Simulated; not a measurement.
# BP monolayer: modes against uniaxial strain along a, the zigzag direction, with the width clamped

Aim: how do the optical modes of BP monolayer shift and split under this strain?

Method: DFT LDA, scalar-relativistic, plane waves, PAW; PAW set soft_1.

**1. The structure**

The cell holds 2 atoms: 1 B and 1 P. Cell: a = 3.210 Å, b = 3.210 Å, c = 23.800 Å, α = 90.0°, β = 90.0°, γ = 120.0°. Vacuum lies along c. The height across the vacuum is the one that the program set for its solve, not the one typed.

**2. Relaxation**

The cell and atoms are relaxed, since residual forces and stress would shift the frequencies. The program lengthens the typed cell of 20.0 Å along the normal to 23.8 Å, as its cut-off of the electrostatics needs, and moves no atom.

Input file input.yaml:

```yaml
crystal:
  lattice:
    - [3.21, 0.0, 0.0]
    - [-1.605, 2.77994, 0.0]
    - [0.0, 0.0, 20.0]
  atoms:
    - { symbol: B, position: [0.333333, 0.666667, 0.5] }
    - { symbol: P, position: [0.666667, 0.333333, 0.5] }
  periodic: [true, true, false]
kpoints:
  mp_grid: { grid: [12, 12, 1] }
hamiltonian:
  xc: lda
  pseudopotentials: { kind: paw, paw: { folder: soft_1 }, xc_functional: pbe }
scf:
  occupations: { method: gaussian, width: 0.02 }
output:
  forces: true
  stress: true
  eigenvalues: true
  write_density: true
  write_potential: true
  elf: true
  volumetric_format: npy
relax:
  adjacent_minimum: "off"
  f_tol: 0.005
  max_steps: 80
  cell: { stress_2d_tol: 0.02 }
```

The run is started by

```sh
$ dft run input.yaml --threads 4 --pin off --max-ram 16384MiB --backend cpu --events-out ev --progress --plain --runs-dir out
```

Numbers of over 12 decimals in the logs are rounded to 6 here.

Log:

```text
Warning: crystal.periodic: the lattice vector that does not repeat stood 0.000° off the slab's normal, 20.000 Å along it as the deck builds it. The run solves the slab on a vector along the normal, 23.800 Å long, with every atom where it was (on the deck's vector they left 20.00 Å outside them, and the widest stretch free of ions among them is 0.00 Å). A fractional position that the run reports is one of the run's ce [...]
Warning: the atoms were moved onto the symmetric positions of the space group found under crystal.symmetry.tolerance 1.0e-5 (fractional; no operation is sought that the atoms, as they stand in a round, miss by more than twice it, and no atom is moved by as much as it), and the run uses the moved positions. Before a round's move an operation carried an atom to 3.21e-6 Å from where it should land, the largest such dist [...]
crystal.periodic: the lattice vector that does not repeat stood 0.000° off the slab's normal, 20.000 Å along it as the deck builds it. The run solves the slab on a vector along the normal, 23.800 Å long, with every atom where it was (on the deck's vector they left 20.00 Å outside them, and the widest stretch free of ions among them is 0.00 Å). A fractional position that the run reports is one of the run's cell, which [...]
Engine: dft, aarch64-unknown-linux-gnu
Pseudopotentials: kind: paw
Pseudopotential: B, paw, valence charge 3, recommended cutoff 420 eV (normal), soft_1/B.paw
Pseudopotential: P, paw, valence charge 5, recommended cutoff 420 eV (normal), soft_1/P.paw
Functional definition: SPW92
  exchange = slater_x
  correlation = pw_c
Crystal: 2 atoms, lattice volume = 212.382 Å³
Basis set: ecut = 420 eV, 4207 PW (Γ)
Bands: 8, of which v1, the nominal top of the filled ones, is band 4 counted from 1 (3 counted from 0)
Symmetry: 12 space group operations
Space group: P-6m2 (ITA 187), of the structure as read, at distance tolerance 6.0e-5 Å
k-points: 19 of 144 (time reversal used)
Non-local potential: B, projectors of the file, l = 0: 2, l = 1: 2, l = 2: 1
Non-local potential: P, projectors of the file, l = 0: 2, l = 1: 2, l = 2: 1
PAW form: soft (Blöchl's): semilocal exchange-correlation on the pseudo side does not see the compensation charge
PAW frozen core: B, regenerated for the run's functional, and the local potential with it (the file was generated under x = pbe(κ = 0.804, μ = 0.219515), c = pbe(β = 0.066725))
PAW frozen core: P, regenerated for the run's functional, and the local potential with it (the file was generated under x = pbe(κ = 0.804, μ = 0.219515), c = pbe(β = 0.066725))
PAW one-centre angular grid: B, 110 points (default); XC on 64 Gauss nodes
PAW one-centre angular grid: P, 110 points (default); XC on 64 Gauss nodes
Initial density: superposition of atomic densities (neutral atoms: chi_scale 0, normalization atom)
Initial wavefunctions: pseudopotential atomic-orbital guess
Functional: x = slater, c = lda
SCF iter   1: F=—  HF=-876.459690 eV  |F-HF|=—  |Δ(HF+E_count)|=         —  Δρ=3.08e-2  dr2=2.43e0  ethr=3.10e-3  ⟨swp⟩=12.2  Hψ=2203  notcnv=0
preconditioner: auto → LDOS  [insulator: Δε(μ)=0.025 eV  Ē_g=11.937 eV  σ=0.020 eV  W_gap=0.63  n_scr=10 (ndim 8)  ℏωp=7.2 eV  f_vac=0.770  D(μ)=1.05/eV (n_scr^D=6)  ε∞_Penn≈1.4  β→1.0]
SCF iter   2: F=—  HF=-875.592114 eV  |F-HF|=—  |Δ(HF+E_count)|=   8.68e-1  Δρ=1.03e-2  dr2=1.51e-1  ethr=3.10e-3  ⟨swp⟩=5.2  Hψ=636  notcnv=0
preconditioner: auto → none  [insulator: Δε(μ)=1.031 eV  Ē_g=11.168 eV  σ=0.020 eV  W_gap=1.00  n_scr=10 (ndim 8)  ℏωp=7.2 eV  f_vac=0.786  D(μ)=0.00/eV (n_scr^D=0)  ε∞_Penn≈1.4  β→0.5]
SCF iter   3: F=—  HF=-875.574103 eV  |F-HF|=—  |Δ(HF+E_count)|=   1.80e-2  Δρ=1.76e-3  dr2=3.32e-3  ethr=1.89e-3  ⟨swp⟩=3.1  Hψ=411  notcnv=0
SCF iter   4: F=—  HF=-875.576756 eV  |F-HF|=—  |Δ(HF+E_count)|=   2.65e-3  Δρ=6.35e-4  dr2=1.18e-3  ethr=4.15e-5  ⟨swp⟩=4.6  Hψ=473  notcnv=0
SCF iter   5: F=—  HF=-875.576511 eV  |F-HF|=—  |Δ(HF+E_count)|=   2.45e-4  Δρ=9.75e-5  dr2=9.02e-6  ethr=1.47e-5  ⟨swp⟩=2.5  Hψ=300  notcnv=0
SCF iter   6: F=—  HF=-875.576531 eV  |F-HF|=—  |Δ(HF+E_count)|=   1.96e-5  Δρ=1.07e-5  dr2=1.96e-7  ethr=1.13e-7  ⟨swp⟩=3.3  Hψ=376  notcnv=0
iter 7 did not close the SCF: its close was put off until two iterations running show no level that it waits for move by more than its bar (scf_convergence_deferred on its scf_iter line)
SCF iter   7: F=-875.576532 eV  HF=-875.576532 eV  |F-HF|=5.51e-10  |Δ(HF+E_count)|=   9.41e-7  Δρ=1.20e-6  dr2=1.57e-9  ethr=1.25e-9  ⟨swp⟩=18.8  Hψ=1722  notcnv=0
iter 8 did not close the SCF: its close was put off until two iterations running show no level that it waits for move by more than its bar (scf_convergence_deferred on its scf_iter line)
SCF iter   8: F=-875.576532 eV  HF=-875.576532 eV  |F-HF|=2.14e-11  |Δ(HF+E_count)|=  6.43e-10  Δρ=2.98e-7  dr2=8.66e-11  ethr=1.97e-11  ⟨swp⟩=7.6  Hψ=928  notcnv=0
SCF iter   9: F=-875.576532 eV  HF=-875.576532 eV  |F-HF|=9.09e-13  |Δ(HF+E_count)|=  1.94e-11  Δρ=5.82e-8  dr2=3.31e-12  ethr=1.08e-12  ⟨swp⟩=6.9  Hψ=802  notcnv=0
SCF 1 converged in 9 iterations: F = -875.576532 eV  dr2 = 3.31e-12
  greatest PAW one-centre occupation: 0.763 electrons in one spin orbital (limit 2), on the P atom at site 1 (counted from 0), in its partial waves of l = 0
relax step   1: F+E_penalty+E_count = -875.57653202 eV  Δ(F+E_penalty+E_count) = +0.000e0 eV  max|allowed force component| = 1.480e-16 eV/Å  Δτ_max = 0.0000 Å  P = -1.807 N/m  Ω = 212.382 Å³  fix = [c, alpha, beta]  reactions: c -0.000 N/m  (9 SCF iters, dr2 threshold 1.00e-7 eV, accepted)
Crystal: 2 atoms, lattice volume = 210.459 Å³
Basis set: ecut = 420 eV, 4147 PW (Γ)
Initial density: handed on by an earlier stage of this run
Initial wavefunctions: those handed on with the density
iter 1 solved again at ethr=2.96e-5 eV; its pass at ethr=3.10e-3 eV (dr2=2.37e-3 eV) is discarded
SCF iter   1: F=—  HF=-875.584544 eV  |F-HF|=—  |Δ(HF+E_count)|=         —  Δρ=8.30e-4  dr2=2.26e-3  ethr=2.96e-5  ⟨swp⟩=2.8  Hψ=1680  notcnv=0
preconditioner: auto → none  [insulator: Δε(μ)=0.791 eV  Ē_g=11.276 eV  σ=0.020 eV  W_gap=1.00  n_scr=10 (ndim 8)  ℏωp=7.2 eV  f_vac=0.788  D(μ)=0.00/eV (n_scr^D=0)  ε∞_Penn≈1.4]
SCF iter   2: F=—  HF=-875.583756 eV  |F-HF|=—  |Δ(HF+E_count)|=   7.88e-4  Δρ=2.53e-4  dr2=1.63e-4  ethr=2.82e-5  ⟨swp⟩=2.7  Hψ=302  notcnv=0
SCF iter   3: F=—  HF=-875.583697 eV  |F-HF|=—  |Δ(HF+E_count)|=   5.86e-5  Δρ=7.54e-5  dr2=1.09e-5  ethr=2.04e-6  ⟨swp⟩=3.1  Hψ=271  notcnv=0
[...]
SCF iter   1: F=—  HF=-875.587784 eV  |F-HF|=—  |Δ(HF+E_count)|=         —  Δρ=9.89e-4  dr2=3.15e-3  ethr=4.10e-5  ⟨swp⟩=2.6  Hψ=1692  notcnv=0
preconditioner: auto → none  [insulator: Δε(μ)=0.768 eV  Ē_g=11.340 eV  σ=0.020 eV  W_gap=1.00  n_scr=12 (ndim 8)  ℏωp=7.3 eV  f_vac=0.789  D(μ)=0.00/eV (n_scr^D=0)  ε∞_Penn≈1.4]
SCF iter   2: F=—  HF=-875.586675 eV  |F-HF|=—  |Δ(HF+E_count)|=   1.11e-3  Δρ=2.93e-4  dr2=2.12e-4  ethr=3.94e-5  ⟨swp⟩=3.0  Hψ=316  notcnv=0
SCF iter   3: F=—  HF=-875.586605 eV  |F-HF|=—  |Δ(HF+E_count)|=   6.96e-5  Δρ=8.78e-5  dr2=1.39e-5  ethr=2.65e-6  ⟨swp⟩=2.8  Hψ=259  notcnv=0
SCF iter   4: F=—  HF=-875.586595 eV  |F-HF|=—  |Δ(HF+E_count)|=   1.02e-5  Δρ=2.85e-5  dr2=1.03e-6  ethr=1.74e-7  ⟨swp⟩=2.7  Hψ=253  notcnv=0
iter 5 did not close the SCF: its close was put off until two iterations running show no level that it waits for move by more than its bar (scf_convergence_deferred on its scf_iter line)
SCF iter   5: F=-875.586594 eV  HF=-875.586594 eV  |F-HF|=3.52e-8  |Δ(HF+E_count)|=   3.87e-7  Δρ=5.67e-6  dr2=5.66e-8  ethr=2.50e-9  ⟨swp⟩=17.6  Hψ=1622  notcnv=0
iter 6 did not close the SCF: its close was put off until two iterations running show no level that it waits for move by more than its bar (scf_convergence_deferred on its scf_iter line)
SCF iter   6: F=-875.586594 eV  HF=-875.586594 eV  |F-HF|=1.85e-10  |Δ(HF+E_count)|=   2.12e-8  Δρ=4.78e-7  dr2=3.52e-10  ethr=7.07e-10  ⟨swp⟩=9.4  Hψ=1074  notcnv=0
SCF iter   7: F=-875.586594 eV  HF=-875.586594 eV  |F-HF|=2.05e-12  |Δ(HF+E_count)|=  1.16e-10  Δρ=3.92e-8  dr2=2.75e-12  ethr=4.40e-12  ⟨swp⟩=6.9  Hψ=921  notcnv=0
SCF 3 converged in 7 iterations: F = -875.586594 eV  dr2 = 2.75e-12
  greatest PAW one-centre occupation: 0.766 electrons in one spin orbital (limit 2), on the P atom at site 1 (counted from 0), in its partial waves of l = 0
relax step   3: F+E_penalty+E_count = -875.58659429 eV  Δ(F+E_penalty+E_count) = -2.901e-3 eV  max|allowed force component| = 1.850e-16 eV/Å  Δτ_max = 0.0000 Å  P = +0.042 N/m  Ω = 208.232 Å³  energy of the carried Pulay correction = +2.732e-4 eV  fix = [c, alpha, beta]  reactions: c +0.000 N/m  (7 SCF iters, dr2 threshold 2.00e-7 eV, accepted)
[...]
relax step   4: F+E_penalty+E_count = -875.58659319 eV  Δ(F+E_penalty+E_count) = +1.105e-6 eV  max|allowed force component| = 9.252e-17 eV/Å  Δτ_max = 0.0000 Å  P = -0.001 N/m  Ω = 208.324 Å³  energy of the carried Pulay correction = +2.671e-4 eV  fix = [c, alpha, beta]  reactions: c -0.000 N/m  (4 SCF iters, dr2 threshold 4.49e-9 eV, accepted)
Initial wavefunctions: pseudopotential atomic-orbital guess (no wavefunctions were taken with the density)
iter 1 solved again at ethr=7.43e-6 eV; its pass at ethr=3.10e-3 eV (dr2=5.95e-4 eV) is discarded
SCF iter   1: F=—  HF=-875.586360 eV  |F-HF|=—  |Δ(HF+E_count)|=         —  Δρ=1.20e-5  dr2=4.06e-8  ethr=7.43e-6  ⟨swp⟩=4.0  Hψ=2686  notcnv=0
eigensolver tolerance schedule: the retry pair's looser diagonalisation over-reported the residual by 14634.83 of it (diagonalisation noise at an unbounded share of the residual, at the tolerance the schedule requests for it); recorded, not acted on — ethr = c·dr2/N_el stays at c = 1.0e-1
preconditioner: auto → none  [insulator: Δε(μ)=0.804 eV  Ē_g=11.305 eV  σ=0.020 eV  W_gap=1.00  n_scr=12 (ndim 8)  ℏωp=7.3 eV  f_vac=0.789  D(μ)=0.00/eV (n_scr^D=0)  ε∞_Penn≈1.4]
SCF iter   2: F=—  HF=-875.586354 eV  |F-HF|=—  |Δ(HF+E_count)|=   5.95e-6  Δρ=6.42e-6  dr2=2.03e-8  ethr=5.08e-10  ⟨swp⟩=5.6  Hψ=471  notcnv=0
SCF iter   3: F=—  HF=-875.586354 eV  |F-HF|=—  |Δ(HF+E_count)|=   8.99e-9  Δρ=3.21e-6  dr2=2.56e-9  ethr=2.53e-10  ⟨swp⟩=2.9  Hψ=245  notcnv=0
SCF iter   4: F=—  HF=-875.586354 eV  |F-HF|=—  |Δ(HF+E_count)|=   3.95e-9  Δρ=1.35e-6  dr2=5.62e-10  ethr=3.20e-11  ⟨swp⟩=1.8  Hψ=189  notcnv=0
SCF iter   5: F=—  HF=-875.586354 eV  |F-HF|=—  |Δ(HF+E_count)|=  8.32e-10  Δρ=3.79e-7  dr2=1.66e-10  ethr=7.03e-12  ⟨swp⟩=1.9  Hψ=201  notcnv=0
SCF iter   6: F=—  HF=-875.586354 eV  |F-HF|=—  |Δ(HF+E_count)|=  1.14e-13  Δρ=7.33e-8  dr2=9.74e-12  ethr=2.07e-12  ⟨swp⟩=2.8  Hψ=256  notcnv=0
SCF iter   7: F=-875.586354 eV  HF=-875.586354 eV  |F-HF|=6.82e-13  |Δ(HF+E_count)|=  4.55e-13  Δρ=3.17e-8  dr2=2.14e-12  ethr=1.00e-12  ⟨swp⟩=9.7  Hψ=1007  notcnv=0
SCF 5 converged in 7 iterations: F = -875.586354 eV  dr2 = 2.14e-12
relax step   5: F+E_penalty+E_count = -875.58635391 eV  Δ(F+E_penalty+E_count) = +2.393e-4 eV  max|allowed force component| = 1.758e-16 eV/Å  Δτ_max = 0.0000 Å  P = -0.007 N/m  Ω = 208.324 Å³  fix = [c, alpha, beta]  reactions: c -0.000 N/m  stress off target by 6.91e-3 N/m on what of the cell is left free  SCF on the basis re-selected at this cell (its energy is not comparable with the rows above)  (7 SCF iters)
basis re-selected at this cell: Δ(F+E_penalty+E_count) = +2.393e-4 eV, ΔP = -0.006 N/m vs the last step (what re-selecting the basis moved, of the pressure what is left beyond the Pulay correction that the steps carried, after the strain that the cell walked since its last selection, with what the two solves' SCF thresholds leave and, on support functions, any second-order correction that the steps lacked; it is no m [...]
WARN: The output density's exchange-correlation potential varies sharply where the density is thin. Do not read a vacuum level from v_tot or v_xc, or from such a field of the output density. On a cell that repeats whose density bears no net charge and no dipole along the vacuum's axis use v_es (v_loc + v_h of the components); under efield.dipole_correction with no amplitude use v_es + v_field, which holds any externa [...]
SCF converged after 7 iterations
Free energy (F): -875.586354 eV
Harris-Foulkes:  -875.586354 eV  (|F-HF|=6.82e-13)
Internal energy: -875.586354 eV  (E = F + TS)
E sigma→0 (E₀):  -875.586354 eV
Fermi energy:    -4.863298 eV
--- Per-component energies (eV) ---
  E_band       = -90.797902
  E_kinetic    = 118.875686
  E_local      = -3598.618684  (includes V_loc(G=0)·N_el)
  E_nonlocal   = 42.641276
  E_hartree    = 1728.379249
  E_xc         = -104.303183
  E_vxc        = -99.028654  (∫ρ·V_xc dr)
  E_paw        = -601.563909  (= ΣΔE_a)
  E_vpaw       = -11.426016  (= ΣTr[D̂ρ^β])
  E_aug_tail   = 0.000008  (compensation charges beyond the density's cutoff)
  E_ewald      = 1538.840018
  E_core_change = 0.163186  (= ΣΔE_core)
  E_smearing   = -0.000000  (= −TS)
  E_closure    = 0.000000  (closes the sum)
  Σ components = -875.586354   (vs F -875.586354, Δ=0.00e0)
--- Forces (eV/Å), atoms counted from 1 ---
  atom   1  B      0.00000000     0.00000000     0.00000000
  atom   2  P     -0.00000000     0.00000000     0.00000000
  max |Σ_I F_I| component: 3.89e-16 eV/Å
--- 2D stress c σ (N/m, compression-positive) ---
       -0.006909      -0.000000       0.000000
       -0.000000      -0.006909      -0.000000
        0.000000      -0.000000      -0.000000
  P = ½ c Tr σ = -0.0069 N/m
--- Band table (eV; the first three rows and the last of 19) ---
  k-point 0: bands = ["-19.0630", "-9.5854", "-6.9319", "-6.9319", "-1.5763 (-1.5764°)", "-0.5880", "-0.5880", "-0.2532"]
  k-point 1: bands = ["-18.9556", "-9.4677", "-7.4603", "-7.1420", "-1.4553 (-1.4554°)", "-0.7727 (-0.7727°)", "-0.1501", "-0.1190"]
  k-point 2: bands = ["-18.6363", "-9.1170", "-8.7189", "-7.6265", "-1.2995 (-1.2995°)", "-0.9567 (-0.9567°)", "0.2801", "0.9507"]
  k-point 18: bands = ["-15.5588", "-13.1432", "-11.7202", "-5.2654", "-4.4612", "0.9167", "2.0575", "3.0826"]
  ° read free of the cell's end (the report's vacuum.weakly_bound_levels)
--- Relaxed structure (4 steps of the walk, 4 accepted, 1 SCFs on fresh bases) ---
  F+E_penalty+E_count = -875.58635391 eV   max|allowed force component| = 1.758e-16 eV/Å   (the final SCF, on the basis selected at the relaxed cell)
  cell:  # Å, volume = 208.3243 Å³
    - [3.179188, 0, 0]
    - [-1.589594, 2.753257, 0]
    - [0, 0, 23.8]
  atoms:
    - { symbol: B, position: [0.333333, 0.666667, 0.420168] }
    - { symbol: P, position: [0.666667, 0.333333, 0.420168] }
```

Run time: 7 s. Hardware: 4 threads of Arm Neoverse V1, shared host; peak memory 0.44 GiB; 26 s of CPU time.

The steps of the relaxation:

```tsv
step	energy less that of the first step (eV)	largest force component (eV/Å)	volume (Å³)
1	0.0000	0.0000	212.38
2	-0.0072	0.0000	210.46
3	-0.0101	0.0000	208.23
4	-0.0101	0.0000	208.32
5*	-0.0098	0.0000	208.32
```

Relaxation steps marked * repeat the geometry before them on a plane-wave basis chosen anew for their cell, so energy and pressure can jump there.

Forces are held to the 12 operations that the run works with; a distortion that breaks them can't arise in this run.

```tsv
cell as run	before	after	change
a (Å)	3.210	3.179	-1.0 %
b (Å)	3.210	3.179	-1.0 %
```

The relaxed structure:

```xyz
2
Lattice="3.1792 0.0000 0.0000 -1.5896 2.7533 0.0000 0.0000 0.0000 23.8000" Properties=species:S:1:pos:R:3
B     0.0000    1.8355   10.0000
P     1.5896    0.9178   10.0000
```

Numbers from this step:

| Item | Value |
| --- | --- |
| gap on the k-mesh | 0.8042 eV |
| area per atom | 4.377 Å² |

Valence density in the ab plane at fractional z = 0.420, with atoms of B and P within 0.2 Å of it. It is the smooth field of the valence electrons, not physical close to the nuclei.

Ten even steps from '0' (0.1 e/Å³) to '9' (1.1 e/Å³):
```
0001357997531000
0012468986421000
1124578875421100
2345665665432212
4567633676543333
6788535887665456
9998668999875568
9987678999854589
9765567998522589
6544456885101588
4322346752002566
2111235542124553
1001234555555432
0000135688865310
0000236899863200
0001246999642100
```
Columns run along a (3.2 Å), rows up along b (3.2 Å). Atoms in or near the plane, at fractional coordinates: B at (0.33, 0.67), P at (0.67, 0.33).

ELF in the ab plane at fractional z = 0.420, with atoms of B and P within 0.2 Å of it. It is the smooth field of the valence electrons, not physical close to the nuclei.

Ten even steps from '0' (0.00) to '9' (0.95):
```
0024689999864200
1235688888653210
2455554455554222
5665310135665434
8885100158886556
9984000489986568
9984114999974479
9985358999831389
9985589998300389
9865689983000389
8655688730000378
5434566410001466
2222455433334554
1012356788876532
0002468999986420
0012589999985210
```
Columns run along a (3.2 Å), rows up along b (3.2 Å). Atoms in or near the plane, at fractional coordinates: B at (0.33, 0.67), P at (0.67, 0.33).

Electrostatic potential energy in the ab plane at fractional z = 0.420, with atoms of B and P within 0.2 Å of it. With pseudopotentials it is smooth inside the atoms' cores, unlike the true potential.

Ten even steps from '_' (-55 eV) to '@' (-3 eV):
```
@@@@@@@@@@%%########%%@@@@@@@@@@
@@@@@@@@%%##++==++##%%@@@@@@@@@@
@@@@@@%%**--....--**%%@@@@@@@@@@
@@@@%%**::......::**%%@@@@@@@@@@
%%%%##--........--##%%%%%%%%%%%%
%%##++..........++##%%##**++**##
####==........==####++--::::--++
####++--::--++####==..______..==
######****######==..________..==
%%%%%%%%%%%%%%++..__________..++
%%@@@@@@@@%%##--____________--##
@@@@@@@@@@%%**::__________::**%%
@@@@@@@@@@%%++::________::++%%@@
@@@@@@@@@@%%**--......--**%%@@@@
@@@@@@@@@@%%##++====++##%%@@@@@@
@@@@@@@@@@%%%%######%%%%@@@@@@@@
```
Columns run along a (3.2 Å; values clipped at the 3rd and 97th percentile), rows up along b (3.2 Å). Atoms in or near the plane, at fractional coordinates: B at (0.33, 0.67), P at (0.67, 0.33).

(Part 1 of 3 ends here.)

[Logs are printed without paths, hosts, clocks, repeated set-up lines and the standing remarks that a program may print on its own settings, such as how far it seeks lower states.]

[Hosts, paths, dates, database ids (printed as entryN), source tags and the programs' standing remarks are cut or masked in the printed files.]
